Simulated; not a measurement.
# MgGaSiH (built on the sites of a database entry of SrGaSiH): following an unstable mode, part 2 of 2

Which phase does MgGaSiH (built on the sites of a database entry of SrGaSiH) fall into along its unstable mode, and how much energy does it gain?

DFT PBEsol, scalar-relativistic, plane waves, PAW.

So far, highest frequency on the path or at a solved wavevector (cm⁻¹): step 2 (the dispersion) 1398. Also lowest frequency on the path (cm⁻¹): step 2 -402.

The structure was built from a prototype and need not be the compound's stable phase.

## 4. The mode frozen in, largest atomic shift 0.14 Å

The atoms are moved along the unstable eigenvector, the largest shift by 0.14 Å, with the cell fixed.

input.yaml

```yaml
crystal:
  lattice:
    - [0.0, 0.0, 4.6734260743]
    - [5.8629044921, -3.3849557578, 0.0]
    - [5.862909923, 3.3849463512, 0.0]
  atoms:
    - { symbol: Mg, position: [0.0131581002, 0.6666666606, 0.6666666872] }
    - { symbol: Mg, position: [0.0131581002, 1.45e-08, -2.05e-08] }
    - { symbol: Mg, position: [0.0131772977, 0.3333333249, 0.3333333333] }
    - { symbol: Ga, position: [0.565304004, 0.9997574466, 0.3333333333] }
    - { symbol: Ga, position: [0.565303999, 0.3333333279, 0.6669092223] }
    - { symbol: Ga, position: [0.565303999, 0.6669092168, -0.0002425556] }
    - { symbol: Si, position: [0.390941377, 0.6653471482, 0.3333333333] }
    - { symbol: Si, position: [0.3909413561, 0.0013194942, 0.6653471488] }
    - { symbol: Si, position: [0.3909413561, 0.3333333097, 0.0013195179] }
    - { symbol: H, position: [0.9274901341, 0.9793202327, 0.3333333333] }
    - { symbol: H, position: [0.9274901385, 0.3333329321, 0.6873464862] }
    - { symbol: H, position: [0.9274901385, 0.687346085, -0.0206798195] }
kpoints:
  mp_grid: { grid: [8, 6, 6] }
hamiltonian:
  xc: pbesol
scf:
  occupations: { method: methfessel_paxton, width: 0.15 }
output:
  forces: true
  stress: true
  eigenvalues: true
```

Command:

```
$ dft run input.yaml --threads 4 --pin off --max-ram 7168MiB --backend cpu --events-out ev --progress --plain --runs-dir out
```

Numbers of over 12 decimals in the logs are rounded to 6 here.

Output:

```text
[...]
k-point 0: bands = [... 38 lower, 6.8665, 6.8665, 7.4749, 7.4749, 8.4369, 8.4369, 9.3422, 9.5958, ... 8 higher]
  k-point 1: bands = [... 38 lower, 6.5014, 6.5106, 6.6707, 7.0750, 8.3430, 8.6758, 9.1268, 9.3119, ... 8 higher]
  k-point 2: bands = [... 38 lower, 5.2659, 5.7764, 6.0444, 6.4135, 8.0643, 8.4902, 9.3252, 9.4518, ... 8 higher]
  k-point 43: bands = [... 38 lower, 5.3805, 6.2028, 6.2119, 6.2119, 8.7863, 8.7863, 8.7874, 9.5056, ... 8 higher]
[key lines of the parts left out:]
SCF converged after 8 iterations
Free energy (F): -18876.155875 eV
Fermi energy:    7.333087 eV
P = ⅓ Tr σ = -0.0326 GPa (-0.326 kbar)
```

The job ended after 12 s (4 threads of Arm Neoverse V1, shared host; peak memory 0.69 GiB).

Numbers from this step:

| Property | Result |
| --- | --- |
| pressure | -0.03263 GPa |
| energy from the undistorted cell | -0.668 meV/atom |

The energy, extrapolated to zero smearing, is -0.67 meV/atom against the undistorted cell.

The run ends at a pressure of -0.03 GPa, with forces up to 0.095 eV/Å.

## 5. Energy along the mode, all amplitudes (two of the runs are shown above)

An imaginary frequency means negative curvature, so the energy should fall and then rise again as anharmonic terms take over.

Numbers from this step:

```
depth at the lowest point sampled  : 0.668 meV/atom
largest atomic shift at that point : 0.14 Å
```

Energy from the parent against largest shift of an atom, one sign:

```csv
"largest shift of an atom, one sign (Å)",energy from the parent (meV/atom)
0.000,0
0.040,-0.082
0.080,-0.296
0.140,-0.668
0.220,-0.585
0.320,1.31
0.450,7.53
```

Displacement at unit largest shift by atom:

```csv
atom,x (Å),y (Å),z (Å),size
Mg1,0.00,0.00,0.00,0.00
Mg2,0.00,0.00,0.00,0.00
Mg3,0.00,0.00,0.00,0.00
Ga4,-0.01,0.01,0.00,0.01
Ga5,0.01,0.01,0.00,0.01
Ga6,0.00,-0.01,0.00,0.01
Si7,-0.06,0.03,0.00,0.06
Si8,0.00,-0.06,0.00,0.06
Si9,0.06,0.03,0.00,0.06
H10,-0.87,0.50,0.00,1.00
H11,0.87,0.50,0.00,1.00
H12,0.00,-1.00,0.00,1.00
```

The lowest of the steps tried is at 0.14 Å, 0.668 meV/atom below the parent; the bottom of the well need not coincide with a step.

## 6. Relaxing from the distorted cell

Starting from the lowest point found, all atoms and the cell are let go, so that strain and other modes of the same symmetry can join in.

input.yaml: that of step 4 with these lines changed.

```diff
@@ -28 +28,6 @@
   eigenvalues: true
+relax:
+  adjacent_minimum: "off"
+  f_tol: 0.002
+  max_steps: 120
+  cell: { stress_tol: 0.03 }
```

Output:

```text
[...]
Crystal: 12 atoms, lattice volume = 185.494 Å³
Basis set: ecut = 420 eV, 3603 PW (Γ), exchange–correlation on 64×96×96 points (8 copies of the dense FFT grid, shifted against one another)
Bands: 54, of which v1, the nominal top of the filled ones, is band 42 counted from 1 (41 counted from 0)
Symmetry: 6 space group operations
[...]
k-points: 44 of 288 (time reversal used)
[...]
SCF iter   1: F=—  HF=-18876.179527 eV  |F-HF|=—  |Δ(HF+E_count)|=         —  Δρ=5.67e-3  dr2=6.74e-2  ethr=1.77e-3  ⟨swp⟩=8.2  Hψ=10742  notcnv=0  defer=2
[...]
SCF iter   8: F=-18876.155875 eV  HF=-18876.155875 eV  |F-HF|=2.71e-9  |Δ(HF+E_count)|=   2.03e-7  S|Δr|=    0.00e0  Δρ=5.92e-6  dr2=7.37e-8  ethr=1.19e-10  ⟨swp⟩=8.2  Hψ=11184  notcnv=0
SCF 1 converged in 8 iterations: F = -18876.155875 eV  dr2 = 7.37e-8
[...]
relax step   1: F+E_penalty+E_count = -18876.15587544 eV  Δ(F+E_penalty+E_count) = +0.000e0 eV  max|allowed force component| = 9.042e-2 eV/Å  Δτ_max = 0.0000 Å  P = -0.033 GPa  Ω = 185.494 Å³  (8 SCF iters, dr2 threshold 1.00e-7 eV, accepted)
Crystal: 12 atoms, lattice volume = 185.155 Å³
Basis set: ecut = 420 eV, 3579 PW (Γ), exchange–correlation on 64×96×96 points (8 copies of the dense FFT grid, shifted against one another)
[...]
SCF iter   6: F=-18876.170183 eV  HF=-18876.170183 eV  |F-HF|=1.52e-7  |Δ(HF+E_count)|=   4.02e-7  S|Δr|=    0.00e0  Δρ=1.01e-5  dr2=3.04e-7  ethr=6.08e-10  ⟨swp⟩=7.2  Hψ=10707  notcnv=0
SCF 2 converged in 6 iterations: F = -18876.170183 eV  dr2 = 3.04e-7
relax step   2: F+E_penalty+E_count = -18876.17018318 eV  Δ(F+E_penalty+E_count) = -1.431e-2 eV  max|allowed force component| = 5.273e-2 eV/Å  Δτ_max = 0.0278 Å  P = -0.018 GPa  Ω = 185.155 Å³  energy of the carried Pulay correction = +1.072e-4 eV  (6 SCF iters, dr2 threshold 5.11e-7 eV, accepted)
Crystal: 12 atoms, lattice volume = 184.724 Å³
[...]
SCF iter   7: F=-18876.187162 eV  HF=-18876.187162 eV  |F-HF|=3.24e-8  |Δ(HF+E_count)|=   3.32e-7  S|Δr|=    0.00e0  Δρ=5.38e-6  dr2=8.23e-8  ethr=2.07e-10  ⟨swp⟩=4.4  Hψ=11373  notcnv=0
SCF 3 converged in 7 iterations: F = -18876.187162 eV  dr2 = 8.23e-8
relax step   3: F+E_penalty+E_count = -18876.18716190 eV  Δ(F+E_penalty+E_count) = -1.698e-2 eV  max|allowed force component| = 1.375e-1 eV/Å  Δτ_max = 0.0826 Å  P = +0.012 GPa  Ω = 184.724 Å³  energy of the carried Pulay correction = +2.436e-4 eV  (7 SCF iters, dr2 threshold 1.74e-7 eV, accepted)
[...]
relax step   4: F+E_penalty+E_count = -18876.19334994 eV  Δ(F+E_penalty+E_count) = -6.188e-3 eV  max|allowed force component| = 8.678e-2 eV/Å  Δτ_max = 0.0451 Å  P = +0.032 GPa  Ω = 184.747 Å³  energy of the carried Pulay correction = +2.364e-4 eV  (5 SCF iters, dr2 threshold 1.18e-6 eV, accepted)
[...]
relax step   5: F+E_penalty+E_count = -18876.19477465 eV  Δ(F+E_penalty+E_count) = -1.425e-3 eV  max|allowed force component| = 9.158e-2 eV/Å  Δτ_max = 0.0517 Å  P = +0.087 GPa  Ω = 184.494 Å³  energy of the carried Pulay correction = +3.165e-4 eV  (6 SCF iters, dr2 threshold 4.71e-7 eV, accepted)
[...]
relax step   6: F+E_penalty+E_count = -18876.19626315 eV  Δ(F+E_penalty+E_count) = -1.488e-3 eV  max|allowed force component| = 3.322e-3 eV/Å  Δτ_max = 0.0081 Å  P = -0.017 GPa  Ω = 184.854 Å³  energy of the carried Pulay correction = +2.024e-4 eV  (6 SCF iters, dr2 threshold 5.24e-7 eV, accepted)
[...]
relax step   7: F+E_penalty+E_count = -18876.19633475 eV  Δ(F+E_penalty+E_count) = -7.160e-5 eV  max|allowed force component| = 2.799e-3 eV/Å  Δτ_max = 0.0029 Å  P = +0.014 GPa  Ω = 184.676 Å³  energy of the carried Pulay correction = +2.588e-4 eV  (6 SCF iters, dr2 threshold 6.90e-10 eV, accepted)
[...]
relax step   8: F+E_penalty+E_count = -18876.19632628 eV  Δ(F+E_penalty+E_count) = +8.473e-6 eV  max|allowed force component| = 1.420e-3 eV/Å  Δτ_max = 0.0009 Å  P = +0.001 GPa  Ω = 184.727 Å³  energy of the carried Pulay correction = +2.425e-4 eV  (6 SCF iters, dr2 threshold 4.90e-10 eV, accepted)
[...]
SCF iter   5: F=-18876.196081 eV  HF=-18876.196081 eV  |F-HF|=0.00e0  |Δ(HF+E_count)|=  6.18e-11  S|Δr|=    0.00e0  Δρ=7.50e-8  dr2=1.27e-11  ethr=1.00e-12  ⟨swp⟩=5.5  Hψ=8684  notcnv=0
SCF 9 converged in 5 iterations: F = -18876.196081 eV  dr2 = 1.27e-11
relax step   9: F+E_penalty+E_count = -18876.19608074 eV  Δ(F+E_penalty+E_count) = +2.455e-4 eV  max|allowed force component| = 1.534e-3 eV/Å  Δτ_max = 0.0000 Å  P = +0.001 GPa  Ω = 184.727 Å³  stress off target by 3.44e-3 GPa  SCF on the basis re-selected at this cell (its energy is not comparable with the rows above)  (5 SCF iters)
basis re-selected at this cell: Δ(F+E_penalty+E_count) = +2.455e-4 eV, ΔP = -0.000 GPa vs the last step (what re-selecting the basis moved, of the pressure what is left beyond the Pulay correction that the steps carried, after the strain that the cell walked since its last selection, with what the two solves' SCF thresholds leave and, on support functions, any second-order correction that the steps lacked; it is no m [...]
SCF converged after 5 iterations
[...]
Free energy (F): -18876.196081 eV
[...]
Internal energy: -18876.197357 eV  (E = F + TS)
E sigma→0 (E₀):  -18876.196400 eV
Entropy (-TS):   0.001276 eV (0.106 meV/atom)
Fermi energy:    7.374164 eV
[...]
--- Forces (eV/Å), atoms counted from 1 ---
  atom   1  Mg    -0.00000000     0.00000000    -0.00009251
  atom   2  Mg    -0.00000000     0.00000000    -0.00009251
  atom   3  Mg     0.00000000     0.00000000     0.00008399
  atom   4  Ga     0.00029133    -0.00016820     0.00153341
  atom   5  Ga    -0.00029133    -0.00016820     0.00153341
  atom   6  Ga     0.00000000     0.00033640     0.00153341
  atom   7  Si    -0.00014407     0.00008318    -0.00057944
  atom   8  Si    -0.00000000    -0.00016636    -0.00057944
  atom   9  Si     0.00014407     0.00008318    -0.00057944
  atom  10  H      0.00005370    -0.00003100    -0.00092069
  atom  11  H     -0.00005370    -0.00003100    -0.00092069
  atom  12  H      0.00000000     0.00006201    -0.00092069
  max |Σ_I F_I| component: 1.19e-6 eV/Å
--- Stress (GPa, compression-positive) ---
        0.003436      -0.000000      -0.000000
       -0.000000       0.003436       0.000000
       -0.000000       0.000000      -0.003329
  P = ⅓ Tr σ = 0.0012 GPa (0.012 kbar)
--- Band table (eV; the first three rows and the last of 44) ---
  k-point 0: bands = [... 38 lower, 6.9560, 6.9560, 7.5337, 7.5337, 8.5176, 8.5176, 9.2492, 9.6986, ... 8 higher]
  k-point 1: bands = [... 38 lower, 6.5283, 6.6244, 6.7604, 7.1184, 8.4299, 8.7568, 9.2010, 9.3899, ... 8 higher]
  k-point 2: bands = [... 38 lower, 5.3691, 5.8769, 6.0708, 6.5090, 8.1454, 8.5579, 9.3434, 9.5373, ... 8 higher]
  k-point 43: bands = [... 38 lower, 5.5574, 6.2249, 6.2249, 6.2373, 8.5725, 8.8130, 8.8130, 9.3714, ... 8 higher]
--- Relaxed structure (8 steps of the walk, 8 accepted, 1 SCFs on fresh bases) ---
  F+E_penalty+E_count = -18876.19608074 eV   max|allowed force component| = 1.534e-3 eV/Å   (the final SCF, on the basis selected at the relaxed cell)
  cell:  # Å, volume = 184.7275 Å³
    - [0, 0, 4.641437]
    - [5.870899, -3.389572, 0]
    - [5.870905, 3.389562, 0]
  atoms:
    - { symbol: Mg, position: [0.038657, 0.666667, 0.666667] }
    - { symbol: Mg, position: [0.038657, -7.362035009180128e-17, 5.41156613158023e-17] }
    - { symbol: Mg, position: [-0.031037, 0.333333, 0.333333] }
    - { symbol: Ga, position: [0.563895, 0.982363, 0.333333] }
    - { symbol: Ga, position: [0.563895, 0.333333, 0.684304] }
    - { symbol: Ga, position: [0.563895, 0.684304, -0.017637] }
    - { symbol: Si, position: [0.390233, 0.647216, 0.333333] }
    - { symbol: Si, position: [0.390233, 0.019450, 0.647216] }
    - { symbol: Si, position: [0.390233, 0.333333, 0.019450] }
    - { symbol: H, position: [0.927346, 0.960717, 0.333333] }
    - { symbol: H, position: [0.927346, 0.333333, 0.705949] }
    - { symbol: H, position: [0.927346, 0.705949, -0.039283] }
```

The job ended after 1.9 min (4 threads; peak memory 0.73 GiB).

Step by step:

```csv
step,energy less that of the first step (eV),largest force component (eV/Å),pressure (GPa),volume (Å³)
1,0.0000,0.0904,-0.03,185.49
2,-0.0143,0.0527,-0.02,185.15
3,-0.0313,0.1375,0.01,184.72
4,-0.0375,0.0868,0.03,184.75
5,-0.0389,0.0916,0.09,184.49
6,-0.0404,0.0033,-0.02,184.85
7,-0.0405,0.0028,0.01,184.68
8,-0.0405,0.0014,0.00,184.73
9*,-0.0402,0.0015,0.00,184.73
```

Relaxation steps marked * repeat the geometry before them on a plane-wave basis chosen anew for their cell, so energy and pressure can jump there.

The run keeps the 6 symmetry operations that it works with, so distortions that break them were not tested.

```csv
cell as run,before,after,change
a (Å),4.673,4.641,-0.7 %
b (Å),6.770,6.779,+0.1 %
c (Å),6.770,6.779,+0.1 %
volume (Å³/atom),15.46,15.39,-0.4 %
```

The atoms that moved most (Å, as changes of fractional coordinates times the final cell):

```csv
atom,dx,dy,dz,length
Mg3,0.000,0.000,-0.205,0.205
H11,0.109,0.063,-0.001,0.126
H12,0.000,-0.126,-0.001,0.126
H10,-0.109,0.063,-0.001,0.126
Si7,-0.106,0.061,-0.003,0.123
Si9,0.106,0.061,-0.003,0.123
Si8,0.000,-0.123,-0.003,0.123
Mg2,0.000,0.000,0.118,0.118
```

The relaxed structure:

```cif
data_structure
_symmetry_space_group_name_H-M 'P 1'
_symmetry_Int_Tables_number 1
_cell_length_a 4.6414
_cell_length_b 6.7791
_cell_length_c 6.7791
_cell_angle_alpha 60.000
_cell_angle_beta 90.000
_cell_angle_gamma 90.000
_cell_volume 184.73
loop_
_atom_site_label
_atom_site_type_symbol
_atom_site_fract_x
_atom_site_fract_y
_atom_site_fract_z
_atom_site_occupancy
Mg1 Mg 0.03866 0.66667 0.66667 1
Mg2 Mg 0.03866 0.00000 0.00000 1
Mg3 Mg 0.96896 0.33333 0.33333 1
Ga4 Ga 0.56389 0.98236 0.33333 1
Ga5 Ga 0.56389 0.33333 0.68430 1
Ga6 Ga 0.56389 0.68430 0.98236 1
Si7 Si 0.39023 0.64722 0.33333 1
Si8 Si 0.39023 0.01945 0.64722 1
Si9 Si 0.39023 0.33333 0.01945 1
H10 H 0.92735 0.96072 0.33333 1
H11 H 0.92735 0.33333 0.70595 1
H12 H 0.92735 0.70595 0.96072 1
```

This step gave:

```yaml
pressure: 0.001181 GPa
volume_per_atom: 15.39 Å³
```

The distorted start has space group P31m; the relaxation ends in P31m.

## 7. Outcome

```json
{
 "unstable mode of the parent": "q = (0.333, 0.333, 0), 402i cm⁻¹",
 "depth at the lowest point sampled": "0.668 meV/atom",
 "largest atomic shift at that point": "0.14 Å",
 "space group reached (within 0.01 Å)": "P31m",
 "energy gained over the parent (first relaxation, on the mesh of the frozen mode)": "4.02 meV/atom",
 "volume per atom, phase reached": "15.4 Å³"
}
```

**Reading.** Along this mode the structure falls into P31m, 4.02 meV/atom below the parent. At the parent's cell the well is 0.668 meV/atom deep on the steps tried, with its lowest point at a shift of 0.14 Å. Relaxing atoms and cell changes the gain by +3.35 meV/atom against the lowest step (energies at zero smearing). Most of the total comes from this relaxation. The modes of the phase reached were not computed on this path. How so shallow a well moves with the k mesh was not tested. Each path keeps the symmetry of its pattern, so a lower phase may lie along a pattern not tried. With no gap, or one that is small against the smearing, the frequencies hang on the k mesh and the smearing, most of all near Kohn anomalies. A phonon run warned that its eigensolver left some bands unconverged in a pass. The starting cell was built on a prototype and not taken from a measurement, so the phase need not exist.

[Logs are printed without paths, hosts, clocks, repeated set-up lines and the standing remarks that a program may print on its own settings, such as how far it seeks lower states.]

[Hosts, paths, dates, database ids (printed as entryN), source tags and the programs' standing remarks are cut or masked in the printed files.]
